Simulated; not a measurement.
Records of electronic-structure calculations.

**WSi2P4 bilayer (AB) in a perpendicular field**

The cell holds 14 atoms: 8 P, 4 Si and 2 W. Cell: a = 3.440 Å, b = 3.440 Å, c = 40.043 Å, α = 90.0°, β = 90.0°, γ = 120.0°. Regions: layer 1: WSi2P4, 7 atoms (4 P, 2 Si and 1 W); layer 2: WSi2P4, 7 atoms (4 P, 2 Si and 1 W). Vacuum lies along c.

| Quantity | Value |
| --- | --- |
| method | plane-wave DFT, r2SCAN-D4, built-in PAW (and 2 further levels or steps) |
| program | unnamed code |
| settings of one run | cutoff 500 eV, 18×18×1 k-mesh, Fermi-Dirac occupations, smearing width 0.02585 eV, 2 layers, stack WSi2P4 bilayer (AB), PAW set soft 2 |
| cost | 11 runs, 30 min in all on 4 threads of Arm Neoverse V2, shared host (the runs of this entry) |
| notes | The program’s warnings: xc potential rough in thin density. Semilocal functionals give gaps that are too small, and excitons are not included. Spin-orbit coupling is left out, which matters for the bands of elements this heavy. The outer anions sit over the metal atoms, one of several polytypes of such layers and not the lowest for every compound. |
| gap without field | 0.907 eV |
| ionisation energy, upper face | 5.38 eV |
| electron affinity, upper face | 4.47 eV |
| equivalent conductor thickness, atoms held | 22.3 Å |
| equivalent conductor thickness, atoms relaxed | 22.4 Å |

The induced dipole equals that of a perfect conductor 22.29 Å thick, while the outer atoms lie 22.04 Å apart; an out-of-plane ε follows only once a thickness t is chosen, by 1 − 1/ε = 22.29 Å / t. The gap goes from 0.91 eV to 0.57 eV at -0.25 V/Å.

[Hosts, paths, dates, database ids (printed as entryN), source tags and the programs' standing remarks are cut or masked in the printed files.]

[Maps of the electrostatic potential energy from the program leave out the sawtooth potential of an applied field or a dipole correction, so their vacuum need not be flat; planar profiles and work functions include it.]
